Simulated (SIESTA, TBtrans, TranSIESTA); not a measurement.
## Transport through 1 layer of Au in Mo(100), on the host's in-plane sites, first of a series

Aim: the trend of the conductance over a series that starts from 1 layer of Au in Mo(100), on the host's in-plane sites. The current runs along the third cell vector; the first and last atoms are layers of the leads.

Calculated with SIESTA 5.4.2, TranSIESTA 5.4.2 and TBtrans 5.4.2; PBEsol, numerical atomic orbitals (SZP), PseudoDojo norm-conserving files converted to PSML; Green functions with half-infinite leads, in the first sound run; inputs show where later runs differ.

**1. The structure**

The cell holds 14 atoms: 13 Mo and 1 Au. Its edges and angles: a = 3.160 Å, b = 3.160 Å, c = 22.355 Å, α = 90.0°, β = 90.0°, γ = 90.0°. Regions: left electrode layer, 4 atoms (4 Mo); scattering region, 6 atoms (5 Mo and 1 Au); right electrode layer, 4 atoms (4 Mo). The structure's axis is c.

As a file:

```xyz
14
Lattice="3.1600 0.0000 0.0000 0.0000 3.1600 0.0000 0.0000 0.0000 22.3554" Properties=species:S:1:pos:R:3 pbc="T T T"
Mo    0.0000    0.0000    0.7900
Mo    1.5800    1.5800    2.3700
Mo    0.0000    0.0000    3.9500
Mo    1.5800    1.5800    5.5300
Mo    0.0000    0.0000    7.1100
Mo    1.5800    1.5800    8.6900
Au    0.0000    0.0000   10.3877
Mo    1.5800    1.5800   12.0854
Mo    0.0000    0.0000   13.6654
Mo    1.5800    1.5800   15.2454
Mo    0.0000    0.0000   16.8254
Mo    1.5800    1.5800   18.4054
Mo    0.0000    0.0000   19.9854
Mo    1.5800    1.5800   21.5654
```

**2. The electrode**

The half-infinite leads enter through self-energies, which come from the Hamiltonian of one bulk principal layer. This run also gives the lead's Fermi level, to which the junction is matched.

Input file ELEC.fdf:

```
SystemLabel ELEC
NumberOfAtoms 4
NumberOfSpecies 2
%block ChemicalSpeciesLabel
  1 42 Mo
  2 79 Au
%endblock ChemicalSpeciesLabel
LatticeConstant 1.0 Ang
%block LatticeVectors
  3.160000 0.000000 0.000000
  0.000000 3.160000 0.000000
  0.000000 0.000000 6.320000
%endblock LatticeVectors
AtomicCoordinatesFormat Ang
%block AtomicCoordinatesAndAtomicSpecies
  0.000000 0.000000 0.790000 1
  1.580000 1.580000 2.370000 1
  0.000000 0.000000 3.950000 1
  1.580000 1.580000 5.530000 1
%endblock AtomicCoordinatesAndAtomicSpecies
XC.Functional GGA
XC.Authors PBEsol
PAO.BasisSize SZP
PAO.EnergyShift 0.01 Ry
PAO.SplitNorm 0.15
Mesh.Cutoff 300 Ry
ElectronicTemperature 300 K
Spin non-polarized
MaxSCFIterations 200
SCF.MustConverge true
SCF.DM.Tolerance 0.0001
SCF.H.Tolerance 0.001 eV
SCF.Mixer.Method Pulay
SCF.Mixer.Weight 0.05
SCF.Mixer.History 10
WriteMullikenPop 1
%block kgrid.MonkhorstPack
  8 0 0 0.0
  0 8 0 0.0
  0 0 16 0.0
%endblock kgrid.MonkhorstPack
Diag.ParallelOverK true
TS.HS.Save true
TS.DE.Save true
```

Command:

```console
OMP_NUM_THREADS=1 mpirun -n 4 siesta ELEC.fdf > s0.lead.out
```

The log of the run:

```text
[set-up: chosen lines alone; mixer, timer, moment and ruler lines and repeats of a warning are left out throughout]
                           *  WELCOME TO SIESTA  *
reinit: Reading from file ELEC.fdf
reinit: System Label: ELEC
Semicore shell(s) with  8 electrons included in the valence for Mo
Semicore shell(s) with  8 electrons included in the valence for Au
%block PAO.Basis                 # Define Basis set
# WARNING: This information might be incomplete!
Mo                    5                    # Species label, number of l-shells
 n=4   0   1                         # n, l, Nzeta
   2.931
   1.000
 n=5   0   1                         # n, l, Nzeta
   7.702
   1.000
 n=4   1   1                         # n, l, Nzeta
   3.346
   1.000
 n=5   1   1                         # n, l, Nzeta
   7.702
   1.000
 n=4   2   1                         # n, l, Nzeta
   5.669
   1.000
Au                    5                    # Species label, number of l-shells
 n=5   0   1                         # n, l, Nzeta
   2.437
   1.000
 n=6   0   1                         # n, l, Nzeta
   6.081
   1.000
 n=5   1   1                         # n, l, Nzeta
   2.873
   1.000
 n=6   1   1                         # n, l, Nzeta
   6.081
   1.000
 n=5   2   1                         # n, l, Nzeta
   4.658
   1.000
%endblock PAO.Basis
siesta: System type = bulk
initatomlists: Number of atoms, orbitals, and projectors:      4    52    72
redata: Spin configuration                          = none
redata: Mesh Cutoff                                 =   300.0000 Ry
redata: Max. number of SCF Iter                     =      200
Total number of electrons:    56.000000
siesta: k-grid: Number of k-points = 552
Attempting to read DM from file... Failed...
InitMesh: MESH = 36 x 36 x 72 = 93312
InitMesh: Mesh cutoff (required, used) =   300.000   358.701 Ry
[...]
iscf     Eharris(eV)        E_KS(eV)     FreeEng(eV)     dDmax    Ef(eV) dHmax(eV)
   scf:    1    -7622.680552    -7642.759050    -7642.764760  0.499750 -1.813364  5.535587
   scf:    2    -7643.389622    -7643.075922    -7643.081262  0.021396 -1.936836  5.153956
   scf:    3    -7646.682942    -7645.257461    -7645.263875  0.254726 -3.524326  0.215087
   scf:    4    -7645.140708    -7645.212708    -7645.220967  0.041414 -3.252278  0.747106
   scf:    5    -7645.287447    -7645.252541    -7645.259959  0.016866 -3.377015  0.330569
   scf:    6    -7645.269533    -7645.262544    -7645.269259  0.013945 -3.481371  0.004311
   scf:    7    -7645.262527    -7645.262536    -7645.269260  0.000253 -3.479301  0.001921
   scf:    8    -7645.262543    -7645.262540    -7645.269260  0.000099 -3.479798  0.000266
SCF Convergence by DM+H criterion
max |DM_out - DM_in|         :     0.0000994339
max |H_out - H_in|      (eV) :     0.0002656219
SCF cycle converged after 8 iterations
[...]
siesta: E_KS(eV) =            -7645.2625
[...]
Max    0.000000    constrained
[...]
siesta: Final energy (eV):
siesta:  Band Struct. =   -1600.155218
siesta:       Kinetic =    2408.231344
siesta:       Hartree =     963.551833
siesta:         Edftu =       0.000000
siesta:       Eso     =       0.000000
siesta:    Ext. field =       0.000000
siesta:         Exch. =   -1019.990171
siesta:         Corr. =     -92.328453
siesta:     Bulk bias =       0.000000
siesta:   Exch.-corr. =   -1112.318624
siesta:  Ion-electron =   -4777.924894
siesta:       Ion-ion =   -5126.802198
siesta:       Ekinion =       0.000000
siesta: D3 dispersion =       0.000000
siesta:         Total =   -7645.262540
siesta:         Fermi =      -3.479798
[...]
WARNING: BASIS_ENTHALPY and BASIS_HARRIS_ENTHALPY files are deprecated. They will be removed in future releases.
[...]
Mulliken Atomic Populations:
Atom #   charge [q] valence [e]  Species
     1     0.000000   14.000000  Mo
     2    -0.000000   14.000000  Mo
     3     0.000000   14.000000  Mo
     4    -0.000000   14.000000  Mo
--------------------
 Total    -0.000000
[...]
Job completed
Job completed
```

It took 5.8 s on 4 MPI ranks of AMD EPYC 9B45 (Zen 5), shared host; peak memory 0.75 GiB.

Numbers from this step:

```
free energy                                    : -7645.2693 eV
Fermi energy                                   : -3.480 eV
orbitals                                       : 52
largest coupling past the next principal layer : 0 eV
```

SIESTA lists orbital radii in bohr. The longest on the lead's atoms, 7.70 bohr, is 4.08 Å, so two such orbitals overlap up to 8.15 Å; the nearest atoms of layers two apart are 8.21 Å apart. The projectors of the pseudopotentials let the Hamiltonian reach a little farther than the overlap.

The open system couples each principal layer to its neighbours alone. The stored Hamiltonian has no element past the next layer.

**3. The junction at zero bias, 14 atoms, case layers 1**

This step: PBEsol, numerical atomic orbitals (SZP), PseudoDojo norm-conserving files converted to PSML; open system by non-equilibrium Green functions (TranSIESTA 5.4.2).

The scattering region is made self-consistent with the leads attached; the density comes from a contour in the complex plane, and the charge is free to flow in or out.

Input file DEV.fdf:

```
SystemLabel DEV
NumberOfAtoms 14
NumberOfSpecies 2
%block ChemicalSpeciesLabel
  1 42 Mo
  2 79 Au
%endblock ChemicalSpeciesLabel
LatticeConstant 1.0 Ang
%block LatticeVectors
  3.160000 0.000000 0.000000
  0.000000 3.160000 0.000000
  0.000000 0.000000 22.355407
%endblock LatticeVectors
AtomicCoordinatesFormat Ang
%block AtomicCoordinatesAndAtomicSpecies
  0.000000 0.000000 0.790000 1
  1.580000 1.580000 2.370000 1
  0.000000 0.000000 3.950000 1
  1.580000 1.580000 5.530000 1
  0.000000 0.000000 7.110000 1
  1.580000 1.580000 8.690000 1
  0.000000 0.000000 10.387704 2
  1.580000 1.580000 12.085407 1
  0.000000 0.000000 13.665407 1
  1.580000 1.580000 15.245407 1
  0.000000 0.000000 16.825407 1
  1.580000 1.580000 18.405407 1
  0.000000 0.000000 19.985407 1
  1.580000 1.580000 21.565407 1
%endblock AtomicCoordinatesAndAtomicSpecies
XC.Functional GGA
XC.Authors PBEsol
PAO.BasisSize SZP
PAO.EnergyShift 0.01 Ry
PAO.SplitNorm 0.15
Mesh.Cutoff 300 Ry
ElectronicTemperature 300 K
Spin non-polarized
MaxSCFIterations 200
SCF.MustConverge true
SCF.DM.Tolerance 0.002
SCF.H.Tolerance 0.03 eV
TS.SCF.DM.Tolerance 0.0001
TS.SCF.H.Tolerance 2.205e-04 Ry
SCF.Mixer.Method Pulay
SCF.Mixer.Weight 0.05
SCF.Mixer.History 10
WriteMullikenPop 1
%block kgrid.MonkhorstPack
  8 0 0 0.0
  0 8 0 0.0
  0 0 3 0.0
%endblock kgrid.MonkhorstPack
%block TS.Elecs
  Left
  Right
%endblock TS.Elecs
%block TS.Elec.Left
  HS ELEC.TSHS
  DM-init bulk
  chemical-potential Left
  semi-inf-direction -A3
  electrode-position 1
  bulk true
  Eta 0.0001 eV
  Out-of-core true
  tbt.Out-of-core false
%endblock TS.Elec.Left
%block TS.Elec.Right
  HS ELEC.TSHS
  DM-init bulk
  chemical-potential Right
  semi-inf-direction +A3
  electrode-position end -1
  bulk true
  Eta 0.0001 eV
  Out-of-core true
  tbt.Out-of-core false
%endblock TS.Elec.Right
%block TS.ChemPots
  Left
  Right
%endblock TS.ChemPots
%block TS.ChemPot.Left
  mu V/2
  contour.eq
    begin
      C-Left
      T-Left
    end
%endblock TS.ChemPot.Left
%block TS.Contour.C-Left
  part circle
  from -130.0 eV + V/2 to -10 kT + V/2
  points 40
  method g-legendre
%endblock TS.Contour.C-Left
%block TS.Contour.T-Left
  part tail
  from prev to inf
  points 10
  method g-fermi
%endblock TS.Contour.T-Left
%block TS.ChemPot.Right
  mu -V/2
  contour.eq
    begin
      C-Right
      T-Right
    end
%endblock TS.ChemPot.Right
%block TS.Contour.C-Right
  part circle
  from -130.0 eV - V/2 to -10 kT - V/2
  points 40
  method g-legendre
%endblock TS.Contour.C-Right
%block TS.Contour.T-Right
  part tail
  from prev to inf
  points 10
  method g-fermi
%endblock TS.Contour.T-Right
TS.Elecs.Neglect.Principal true
TS.Contours.Eq.Pole 2.5 eV
%block TS.Contours.nEq
  neq
%endblock TS.Contours.nEq
%block TS.Contour.nEq.neq
  part line
  from -|V|/2 - 5 kT to |V|/2 + 5 kT
  delta 0.02 eV
  method mid-rule
%endblock TS.Contour.nEq.neq
Diag.ParallelOverK true
SaveElectrostaticPotential true
DM.UseSaveDM true
SolutionMethod transiesta
TS.Voltage 0 eV
TS.SCF.dQ.Converge false
TS.Contours.nEq.Eta 0.005 eV
```

Command:

```console
OMP_NUM_THREADS=1 mpirun -n 4 siesta DEV.fdf > s0.scf0.out
```

The log of the run:

```text
[set-up: chosen lines alone; mixer, timer, moment and ruler lines and repeats of a warning are left out throughout]
                           *  WELCOME TO SIESTA  *
reinit: Reading from file DEV.fdf
reinit: System Label: DEV
Semicore shell(s) with  8 electrons included in the valence for Mo
Semicore shell(s) with  8 electrons included in the valence for Au
# WARNING: This information might be incomplete!
siesta: System type = bulk
initatomlists: Number of atoms, orbitals, and projectors:     14   182   259
redata: Spin configuration                          = none
redata: Mesh Cutoff                                 =   300.0000 Ry
redata: Max. number of SCF Iter                     =      200
Total number of electrons:   201.000000
siesta: k-grid: Number of k-points = 110
Electrode: Left has very few k-points in the semi-infinite direction, at least 20 is recommended.
ts: Voltage                                         =    0.0000 Volts
ts: Electronic temperature                          =  300.000000 K
ts: Solution method                                 =    BTD
ts:           >> Electrodes <<
ts: >> Left
ts:   Semi-infinite direction for electrode         = negative wrt. E3
ts:   Chemical shift                                =    0.000000 eV
ts:   Electronic temperature                        =  300.000000 K
ts:   Bulk H, S in electrode region                 =    T
ts: >> Right
ts:   Semi-infinite direction for electrode         = positive wrt. E3
ts:   Chemical shift                                =    0.000000 eV
ts:   Electronic temperature                        =  300.000000 K
ts:   Bulk H, S in electrode region                 =    T
ts:            >> Residual contour <<
ts:    Number of poles                              =   16
ts:          >> Equilibrium contour <<
 Left principal cell is perfect!
 Right principal cell is perfect!
Attempting to read DM, EDM from TSDE file... Failed...
Attempting to read DM from file... Failed...
transiesta: Initialization run using siesta
InitMesh: MESH = 36 x 36 x 240 = 311040
InitMesh: Mesh cutoff (required, used) =   300.000   318.537 Ry
[...]
iscf     Eharris(eV)        E_KS(eV)     FreeEng(eV)     dDmax    Ef(eV) dHmax(eV)
   scf:    1   -28353.369239   -28705.084546   -28705.115179  0.929496 -1.427423162.095872
   scf:    2   -22157.374716   -26895.263424   -26895.303051  0.910841 -4.447806546.897134
   scf:    3   -29214.386998   -28815.792137   -28815.807182  0.685920 -2.224166 60.743493
   scf:    4   -28857.585678   -28846.227296   -28846.242566  0.087183 -2.085840 11.307867
   scf:    5   -28834.481522   -28845.590139   -28845.605301  0.064647 -2.173335 34.058411
   scf:    6   -28825.442768   -28847.221160   -28847.237886  0.164481 -3.091829 32.892671
   scf:    7   -28703.257106   -28815.460267   -28815.488401  0.121858 -3.435368 75.471418
   scf:    8   -28867.089957   -28846.933823   -28846.957240  0.066162 -3.554997 35.674964
   scf:    9   -28858.875180   -28854.863912   -28854.886162  0.043296 -3.615215 12.268035
   scf:   10   -28841.181596   -28849.273089   -28849.296698  0.030040 -3.580422 30.483364
   scf:   11   -28856.498091   -28855.945757   -28855.966967  0.056842 -3.658096  1.353496
   scf:   12   -28855.972316   -28855.961893   -28855.983401  0.006701 -3.653385  0.781563
   scf:   13   -28855.661965   -28855.855941   -28855.878054  0.007070 -3.664036  4.085204
   scf:   14   -28856.008469   -28855.956263   -28855.978277  0.004113 -3.674667  1.434713
   scf:   15   -28855.973284   -28855.970303   -28855.992432  0.002192 -3.686814  0.150548
   scf:   16   -28855.970707   -28855.970631   -28855.992766  0.001398 -3.690466  0.041936
   scf:   17   -28855.970536   -28855.970602   -28855.992726  0.000188 -3.692325  0.097965
   scf:   18   -28855.970698   -28855.970668   -28855.992797  0.000211 -3.693525  0.030572
   scf:   19   -28855.970655   -28855.970663   -28855.992815  0.000265 -3.695654  0.016519
SCF Convergence by DM+H criterion
max |DM_out - DM_in|         :     0.0002646038
max |H_out - H_in|      (eV) :     0.0165185566
SCF cycle converged after 19 iterations
[...]
*  WELCOME TO TRANSIESTA  *
[...]
transiesta: Initializing bulk DM in electrodes.
[...]
transiesta: Charge distribution, target =    201.00000
Total charge                  [Q]  :    201.00945
Device                        [D]  :     87.91366
Left                          [E1] :    54.87060
Left                 / device [C1] :     1.10866
Right                         [E2] :    54.87060
Right                / device [C2] :     1.11653
Other                         [O]  :      1.12940
Excess charge                [dQ]  :  9.45146E-03
ts-q:         D        E1        C1        E2        C2         dQ
ts-q:    87.933    54.871     1.142    54.871     1.094  0.404E-01
[...]
iscf     Eharris(eV)        E_KS(eV)     FreeEng(eV)     dDmax    Ef(eV) dHmax(eV)
ts-scf:    1   -35498.982224   -35498.323598   -35498.323598  0.033837 -3.695654  1.390259
ts-q:    87.803    54.871     0.673    54.871     1.140 -0.513E+00
ts-scf:    2   -35471.094780   -35487.402389   -35487.402389  0.045756 -3.695654 15.629480
ts-q:    87.874    54.871     1.134    54.871     1.078 -0.431E-01
ts-scf:    3   -35504.639082   -35497.438487   -35497.438487  0.045339 -3.695654  2.665902
ts-q:    87.917    54.871     1.122    54.871     1.147  0.560E-01
ts-scf:    4   -35500.306219   -35498.923346   -35498.923346  0.008899 -3.695654  0.750912
ts-q:    87.925    54.871     1.093    54.871     1.112  0.133E-02
ts-scf:    5   -35496.202964   -35497.576633   -35497.576633  0.005320 -3.695654  0.433968
ts-q:    87.916    54.871     1.098    54.871     1.121  0.624E-02
ts-scf:    6   -35498.098676   -35497.837764   -35497.837764  0.001318 -3.695654  0.250199
ts-q:    87.914    54.871     1.083    54.871     1.127 -0.610E-02
ts-scf:    7   -35497.254667   -35497.550121   -35497.550121  0.003461 -3.695654  0.300260
ts-q:    87.913    54.871     1.092    54.871     1.125  0.998E-03
ts-scf:    8   -35497.810041   -35497.679494   -35497.679494  0.002665 -3.695654  0.048332
ts-q:    87.911    54.871     1.095    54.871     1.123 -0.143E-03
ts-scf:    9   -35497.565858   -35497.623049   -35497.623049  0.001411 -3.695654  0.087903
ts-q:    87.912    54.871     1.095    54.871     1.125  0.204E-02
ts-scf:   10   -35497.671401   -35497.646926   -35497.646926  0.000469 -3.695654  0.021005
ts-q:    87.911    54.871     1.093    54.871     1.120 -0.536E-02
ts-scf:   11   -35497.340859   -35497.495569   -35497.495569  0.000704 -3.695654  0.167466
ts-q:    87.912    54.871     1.094    54.871     1.125  0.141E-02
ts-scf:   12   -35497.756309   -35497.624875   -35497.624875  0.000691 -3.695654  0.019347
ts-q:    87.911    54.871     1.094    54.871     1.125  0.720E-03
ts-scf:   13   -35497.613175   -35497.619151   -35497.619151  0.000132 -3.695654  0.012225
ts-q:    87.911    54.871     1.094    54.871     1.125  0.677E-03
ts-scf:   14   -35497.622716   -35497.620942   -35497.620942  0.000059 -3.695654  0.008228
ts-q:    87.911    54.871     1.094    54.871     1.125  0.869E-03
ts-scf:   15   -35497.630532   -35497.625702   -35497.625702  0.000062 -3.695654  0.003532
ts-q:    87.911    54.871     1.094    54.871     1.125  0.900E-03
ts-scf:   16   -35497.628370   -35497.627031   -35497.627031  0.000044 -3.695654  0.001013
SCF Convergence by DM+H criterion
max |DM_out - DM_in|         :     0.0000442700
max |H_out - H_in|      (eV) :     0.0010125080
     Q(TS) - Q(dev)          :     0.0009000338
SCF cycle converged after 16 iterations
[...]
siesta: E_KS(eV) =           -28855.9457
[...]
Max    1.088717    constrained
[...]
Max    1.088717    constrained
[...]
transiesta: Charge distribution, target =    201.00000
Total charge                  [Q]  :    201.00090
Device                        [D]  :     87.91137
Left                          [E1] :    54.87060
Left                 / device [C1] :     1.09406
Right                         [E2] :    54.87060
Right                / device [C2] :     1.12486
Other                         [O]  :      1.12940
Excess charge                [dQ]  :  9.00034E-04
[...]
siesta: Final energy (eV):
siesta:  Band Struct. =   -5914.190647
siesta:       Kinetic =    8971.907308
siesta:       Hartree =    3941.419062
siesta:         Edftu =       0.000000
siesta:       Eso     =       0.000000
siesta:    Ext. field =       0.000000
siesta:         Exch. =   -3952.185191
siesta:         Corr. =    -343.707238
siesta:     Bulk bias =       0.000000
siesta:   Exch.-corr. =   -4295.892429
siesta:  Ion-electron =  -18503.296291
siesta:       Ion-ion =  -18970.083390
siesta:       Ekinion =       0.000000
siesta: D3 dispersion =       0.000000
siesta:         Total =  -28855.945740
ts:         E-dN  =       0.000000
ts:     Band Stru =   -2690.162059
ts:       Kinetic =    4173.662637
ts:      Ion-elec =  -20346.732911
ts:         Total =  -35497.627031
siesta:         Fermi =      -3.695654
siesta: Atomic forces (eV/Ang):
siesta:      1    0.000000    0.000000   -0.008886
siesta:      2    0.000000   -0.000000   -0.030243
siesta:      3   -0.000000   -0.000000    0.121149
siesta:      4    0.000000   -0.000000    0.081709
siesta:      5    0.000000    0.000000    0.547484
siesta:      6    0.000000    0.000000   -0.928841
siesta:      7   -0.000000   -0.000000   -0.000362
siesta:      8    0.000000    0.000000    1.088717
siesta:      9   -0.000000   -0.000000   -0.555139
siesta:     10    0.000000    0.000000   -0.094001
siesta:     11    0.000000    0.000000   -0.168221
siesta:     12   -0.000000   -0.000000   -0.055251
siesta:     13   -0.000000   -0.000000    0.003605
siesta:     14    0.000000    0.000000    0.001082
siesta: ----------------------------------------
siesta:    Tot   -0.000000    0.000000    0.002803
[...]
WARNING: BASIS_ENTHALPY and BASIS_HARRIS_ENTHALPY files are deprecated. They will be removed in future releases.
[...]
Mulliken Atomic Populations:
Atom #   charge [q] valence [e]  Species
     1     0.000048   13.999952  Mo
     2     0.000827   13.999173  Mo
     3     0.003000   13.997000  Mo
     4     0.013793   13.986207  Mo
     5     0.093068   13.906932  Mo
     6    -0.291361   14.291361  Mo
     7     0.360431   18.639569  Au
     8    -0.289418   14.289418  Mo
     9     0.084611   13.915389  Mo
    10     0.021833   13.978167  Mo
    11     0.001095   13.998905  Mo
    12     0.001037   13.998963  Mo
    13     0.000129   13.999871  Mo
    14     0.000007   13.999993  Mo
--------------------
 Total    -0.000900
[...]
Job completed
Job completed
```

Wall time 45 s (4 MPI ranks); peak memory 0.95 GiB.

Numbers from this step:

* orbitals: 182
* excess charge of the open region: 9.00e-4 e

The open region is not held to a fixed charge; it ends 9.0e-4 electron over neutrality, which is small. The largest force on an atom between the electrode layers and over 3 Å from them is 1.1 eV/Å, so this geometry lies well off its minimum at this level.

[end of part 1 of 3]

[Logs are printed without paths, hosts, clocks, repeated set-up lines and the standing remarks that a program may print on its own settings, such as how far it seeks lower states.]

[Hosts, paths, dates, database ids (printed as entryN), source tags and the programs' standing remarks are cut or masked in the printed files.]

[The hand estimate by Mott's formula is printed only where it lies within 25 % of the full integral.]
